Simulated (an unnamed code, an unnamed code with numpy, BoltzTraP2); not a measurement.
# CeO2 (invented, CdI2 type): deformation potentials from strained cells, part 2 of 2

Wanted: volume and shear deformation potentials of CeO2 (invented, CdI2 type), with elastic constants from the same runs. The cell was relaxed beforehand at this level; its volume lies 4.1 % over that of the starting entry.

unnamed code; DFT PBE+D3(BJ)-ATM, scalar-relativistic, plane waves, PAW.

So far. Step 5 (Strained cell: uniform, -0.5 %): The pressure is 1.34 GPa.

### 7. Strained cell: along x, -0.5 %

The opposite sign, so that central differences cancel the even orders.

The cell differs from the one that the last finished run ended in (a 3.621 → 3.585 Å, b 3.607 → 3.598 Å, γ 120.1 → 119.9°).

input.yaml reads:

```yaml
crystal:
  lattice:
    - [3.5846082997, 3.24e-07, 0.0]
    - [-1.792304429, 3.1199614964, 0.0]
    - [0.0, 0.0, 4.5635762698]
  atoms:
    - { symbol: Ce, position: [0.0, 0.0, 0.0] }
    - { symbol: O, position: [0.3333333333, 0.6666666667, 0.1986440756] }
    - { symbol: O, position: [0.6666666667, 0.3333333333, 0.8013559244] }
kpoints:
  mp_grid: { grid: [9, 9, 6] }
hamiltonian:
  xc: pbe
  dispersion: d3bjatm
scf:
  occupations: { method: gaussian, width: 0.01 }
  n_extra_bands: 6
output:
  forces: true
  stress: true
  eigenvalues: true
  eigenstates:
    kpoints:
      - [0.0, 0.0, 0.5]
      - [-0.499984519, 0.499984519, -0.000121041]
      - [0.0, -0.499984519, -0.000121041]
      - [-0.499984519, 0.0, 0.000121041]
      - [-0.360267146, 0.355445288, 0.484041307]
      - [-0.004821858, -0.355445288, 0.484041307]
      - [-0.360267146, 0.004821858, -0.484041307]
      - [-0.004821858, 0.360267146, -0.484041307]
      - [-0.355445288, -0.004821858, -0.484041307]
      - [0.355445288, -0.360267146, -0.484041307]
  write_potential: true
  volumetric_format: npy
relax:
  adjacent_minimum: "off"
  f_tol: 0.002
  max_steps: 30
```

Command:

```sh
$ dft run input.yaml --threads 2 --pin off --max-ram 5120MiB --backend cpu --events-out ev --progress --plain --runs-dir out
```

Numbers of over 12 decimals in the logs are rounded to 6 here.

The program printed:

```text
[...]
Crystal: 3 atoms, lattice volume = 51.038 Å³
Basis set: ecut = 420 eV, 997 PW (Γ), exchange–correlation on 48×50×64 points (8 copies of the dense FFT grid, shifted against one another)
Bands: 18, of which v1, the nominal top of the filled ones, is band 12 counted from 1 (11 counted from 0)
Symmetry: 4 space group operations
[...]
k-point 139: bands = [... 8 lower, 5.3995, 6.0603, 6.8075, 6.9507, 9.4174, 9.4796, 9.5410, 9.6870, ... 2 higher]
--- Relaxed structure (4 steps of the walk, 3 accepted, 0 SCFs on fresh bases) ---
  F+E_penalty+E_count = -7715.58349042 eV   max|allowed force component| = 1.876e-4 eV/Å
  atoms:
    - { symbol: Ce, position: [0, 0, 0] }
    - { symbol: O, position: [0.333530, 0.667060, 0.199559] }
    - { symbol: O, position: [0.666470, 0.332940, 0.800441] }
[key lines of the parts left out:]
SCF converged after 5 iterations
Free energy (F): -7715.583490 eV
Fermi energy:    8.100798 eV
P = ⅓ Tr σ = 0.6295 GPa (6.295 kbar)
```

Elapsed: 8.5 s, on 2 threads of Intel Xeon 6975P-C (Granite Rapids), shared host; peak memory 0.48 GiB.

No atom moved by 0.005 Å in the relaxation.

From the run's Fermi level; bands 1 to 12 are filled. Levels at the listed points:

```
     k1       k2        k3  band 10 (eV)  band 11 (eV)  band 12 (eV)  band 13 (eV)  band 14 (eV)  band 15 (eV)
      0        0       0.5         -2.51        -1.644        -1.628         1.142         1.401         1.405
   -0.5      0.5  -1.00e-4        -1.845        -1.397        -1.279         1.287         1.326         1.439
      0     -0.5  -1.00e-4        -1.842        -1.399        -1.312         1.291         1.324         1.438
   -0.5        0   1.00e-4        -1.845        -1.397        -1.279         1.287         1.326         1.439
-0.3603   0.3554     0.484        -1.696        -1.415        -1.128           1.3         1.343         1.498
-0.0048  -0.3554     0.484        -1.702        -1.414        -1.139         1.298         1.346         1.497
-0.3603   0.0048    -0.484        -1.696        -1.415        -1.128           1.3         1.343         1.498
-0.0048   0.3603    -0.484        -1.702        -1.414        -1.139         1.298         1.346         1.497
-0.3554  -0.0048    -0.484        -1.694        -1.418        -1.128           1.3         1.343         1.498
 0.3554  -0.3603    -0.484        -1.694        -1.418        -1.128           1.3         1.343         1.498
```

### 8. Strained cell: along z, +0.5 %

A stretch along z gives the potentials and stresses for that axis.

The cell differs from the one that the last finished run ended in (a 3.585 → 3.603 Å, c 4.564 → 4.586 Å; other edges change by under 0.2 %).

input.yaml: that of step 7 with these lines changed.

```diff
@@ -2,5 +2,5 @@
   lattice:
-    - [3.5846082997, 3.24e-07, 0.0]
-    - [-1.792304429, 3.1199614964, 0.0]
-    - [0.0, 0.0, 4.5635762698]
+    - [3.6026214067, 3.24e-07, 0.0]
+    - [-1.801310984, 3.1199614964, 0.0]
+    - [0.0, 0.0, 4.5863941512]
   atoms:
```

The program printed:

```text
[...]
Crystal: 3 atoms, lattice volume = 51.551 Å³
Basis set: ecut = 420 eV, 999 PW (Γ), exchange–correlation on 50×50×64 points (8 copies of the dense FFT grid, shifted against one another)
Bands: 18, of which v1, the nominal top of the filled ones, is band 12 counted from 1 (11 counted from 0)
Symmetry: 12 space group operations
[...]
k-point 61: bands = [... 8 lower, 5.6129, 6.2701, 6.2701, 6.4683, 9.3253, 9.3612, 9.3612, 9.5089, ... 2 higher]
--- Relaxed structure (4 steps of the walk, 3 accepted, 0 SCFs on fresh bases) ---
  F+E_penalty+E_count = -7715.58442956 eV   max|allowed force component| = 6.744e-5 eV/Å
  atoms:
    - { symbol: Ce, position: [0, 0, 0.0] }
    - { symbol: O, position: [0.333333, 0.666667, 0.197731] }
    - { symbol: O, position: [0.666667, 0.333333, 0.802269] }
[key lines of the parts left out:]
SCF converged after 4 iterations
Free energy (F): -7715.584430 eV
Fermi energy:    7.963761 eV
P = ⅓ Tr σ = -0.0478 GPa (-0.478 kbar)
```

It took 4 s on 2 threads; peak memory 0.43 GiB; 7.5 s of CPU time.

From the run's Fermi level; bands 1 to 12 are filled. Levels at the listed points:

```
     k1       k2        k3  band 10 (eV)  band 11 (eV)  band 12 (eV)  band 13 (eV)  band 14 (eV)  band 15 (eV)
      0        0       0.5         -2.47         -1.61         -1.61         1.138         1.393         1.393
   -0.5      0.5  -1.00e-4        -1.803        -1.391        -1.303         1.283         1.319         1.431
      0     -0.5  -1.00e-4        -1.803        -1.391        -1.303         1.283         1.319         1.431
   -0.5        0   1.00e-4        -1.803        -1.391        -1.303         1.283         1.319         1.431
-0.3603   0.3554     0.484        -1.682        -1.409        -1.124         1.293         1.337         1.491
-0.0048  -0.3554     0.484        -1.682        -1.409        -1.124         1.293         1.337         1.491
-0.3603   0.0048    -0.484        -1.682        -1.409        -1.124         1.293         1.337         1.491
-0.0048   0.3603    -0.484        -1.682        -1.409        -1.124         1.293         1.337         1.491
-0.3554  -0.0048    -0.484        -1.682        -1.409        -1.124         1.293         1.337         1.491
 0.3554  -0.3603    -0.484        -1.682        -1.409        -1.124         1.293         1.337         1.491
```

### 9. Strained cell: along z, -0.5 %

The same strain reversed: the difference of the two runs gives the linear term.

The cell differs from the one that the last finished run ended in (c 4.586 → 4.541 Å).

input.yaml: that of step 8 with these lines changed.

```diff
@@ -4,3 +4,3 @@
     - [-1.801310984, 3.1199614964, 0.0]
-    - [0.0, 0.0, 4.5863941512]
+    - [0.0, 0.0, 4.5407583885]
   atoms:
```

The program printed:

```text
[...]
Crystal: 3 atoms, lattice volume = 51.038 Å³
Basis set: ecut = 420 eV, 999 PW (Γ), exchange–correlation on 50×50×64 points (8 copies of the dense FFT grid, shifted against one another)
Bands: 18, of which v1, the nominal top of the filled ones, is band 12 counted from 1 (11 counted from 0)
Symmetry: 12 space group operations
[...]
k-point 61: bands = [... 8 lower, 5.7330, 6.4214, 6.4214, 6.6007, 9.4639, 9.5020, 9.5020, 9.6497, ... 2 higher]
--- Relaxed structure (4 steps of the walk, 3 accepted, 0 SCFs on fresh bases) ---
  F+E_penalty+E_count = -7715.58445631 eV   max|allowed force component| = 1.709e-4 eV/Å
  atoms:
    - { symbol: Ce, position: [0, 0, 0] }
    - { symbol: O, position: [0.333333, 0.666667, 0.199562] }
    - { symbol: O, position: [0.666667, 0.333333, 0.800438] }
[key lines of the parts left out:]
SCF converged after 4 iterations
Free energy (F): -7715.584456 eV
Fermi energy:    8.110363 eV
P = ⅓ Tr σ = 0.0498 GPa (0.498 kbar)
```

Wall time 4 s (2 threads); peak memory 0.42 GiB; 7.5 s of CPU time.

From the run's Fermi level; bands 1 to 12 are filled. Levels at the listed points:

```
     k1       k2        k3  band 10 (eV)  band 11 (eV)  band 12 (eV)  band 13 (eV)  band 14 (eV)  band 15 (eV)
      0        0       0.5        -2.498        -1.623        -1.623         1.131         1.388         1.388
   -0.5      0.5  -1.00e-4        -1.825        -1.404        -1.304         1.276         1.313         1.425
      0     -0.5  -1.00e-4        -1.825        -1.404        -1.304         1.276         1.313         1.425
   -0.5        0   1.00e-4        -1.825        -1.404        -1.304         1.276         1.313         1.425
-0.3603   0.3554     0.484        -1.682        -1.415        -1.118         1.285         1.332         1.485
-0.0048  -0.3554     0.484        -1.682        -1.415        -1.118         1.285         1.332         1.485
-0.3603   0.0048    -0.484        -1.682        -1.415        -1.118         1.285         1.332         1.485
-0.0048   0.3603    -0.484        -1.682        -1.415        -1.118         1.285         1.332         1.485
-0.3554  -0.0048    -0.484        -1.682        -1.415        -1.118         1.285         1.332         1.485
 0.3554  -0.3603    -0.484        -1.682        -1.415        -1.118         1.285         1.332         1.485
```

### 10. Deformation potentials

Levels of different cells share no zero. Differences between bands need none; single edges are taken against the potential at the nuclei.

This step: DFT PBE+D3(BJ)-ATM, scalar-relativistic, plane waves, PAW (unnamed code with numpy post-processing).

This step gave:

| Quantity | Value |
| --- | --- |
| conduction volume potential | -1.664 eV, from the electrostatic potential at the nuclei |
| valence volume potential | 0.332 eV, from the electrostatic potential at the nuclei |
| longitudinal constants | 255.9, 255.9, 20.5 GPa, along x, y and z of the run's Cartesian frame, ions relaxed |
| modulus for uniform scaling (Voigt) | 86.2 GPa |
| bulk modulus | 19.1 GPa |
| volume deformation potential of the gap | -1.996 eV, dE_gap/dlnV |

Central differences at +-0.005; hydro per unit volume strain; mean over a degenerate set; potential at the nuclei: smooth potential under a Gaussian of 0.2 Å, mean over atoms; neither reference gives absolute potentials. Deformation, by row:

```
strain        band           point  kx (Å⁻¹)  ky (Å⁻¹)  kz (Å⁻¹)  dE/d(strain), from the electrostatic potential at the nuclei (eV)  the same from the deepest semicore band (eV)  lowest branch less the mean (eV)  highest branch less the mean (eV)
 hydro  conduction               A         0         0    -0.688                                                             -1.664                                             -                                 -                                  -
 hydro  conduction               M    -0.872     0.503         0                                                             -1.812                                             -                                 -                                  -
 hydro     valence  (0,0.36,-0.48)    -0.628     0.353     0.666                                                              0.332                                             -                                 -                                  -
    xx  conduction               A         0         0    -0.688                                                             -2.527                                             -                                 -                                  -
    xx  conduction               M    -0.872     0.503         0                                                             -2.492                                             -                                 -                                  -
    xx  conduction               M         0    -1.007         0                                                              -3.26                                             -                                 -                                  -
    xx     valence  (0,0.36,-0.48)    -0.628     0.353     0.666                                                              0.405                                             -                                 -                                  -
    xx     valence  (0,0.36,-0.48)    -0.008    -0.721     0.666                                                              2.591                                             -                                 -                                  -
    xx     valence  (0,0.36,-0.48)     -0.62    -0.368    -0.666                                                               0.46                                             -                                 -                                  -
    zz  conduction               A         0         0    -0.688                                                              0.069                                             -                                 -                                  -
    zz  conduction               M    -0.872     0.503         0                                                              0.064                                             -                                 -                                  -
    zz     valence  (0,0.36,-0.48)    -0.628     0.353     0.666                                                             -1.318                                             -                                 -                                  -
```

One per cent more volume, by uniform scaling, moves the gap of 2.26 eV by -20 meV.

### 11. Outcome

| Item | Value |
| --- | --- |
| conduction volume potential | -1.664 eV, from the electrostatic potential at the nuclei |
| valence volume potential | 0.332 eV, from the electrostatic potential at the nuclei |
| longitudinal constants | 255.9, 255.9, 20.5 GPa, along x, y and z of the run's Cartesian frame, ions relaxed |
| modulus for uniform scaling (Voigt) | 86.2 GPa |
| bulk modulus | 19.1 GPa |
| volume deformation potential of the gap | -1.996 eV, dE_gap/dlnV |

In words: The gap changes by -2.00 eV per unit of uniform volume strain; no pressure coefficient is given, since the simple scheme used here fails for monoclinic and triclinic cells, for very soft cells and where levels near the edge can cross. Uniform shrinking of the cell opens the gap. Differences between bands need no reference. Shifts of a single edge depend on the reference, and the one used here is not absolute. Spin–orbit coupling is left out, which can shift and split bands of the heavier elements. The run has no spin, although the cell holds d or f elements that can carry moments. The structure was built on a prototype and is not known to exist; its stability against other structures was not tested. Heavy hole masses rest on level differences of a few meV, which the changing plane-wave count disturbs at this cutoff; they can be off by a quarter.

[Launcher and loader lines and one remark on files are left out of these logs.]

[Logs are printed without paths, hosts, clocks, repeated set-up lines and the standing remarks that a program may print on its own settings, such as how far it seeks lower states.]

[Hosts, paths, dates, database ids (printed as entryN), source tags and the programs' standing remarks are cut or masked in the printed files.]
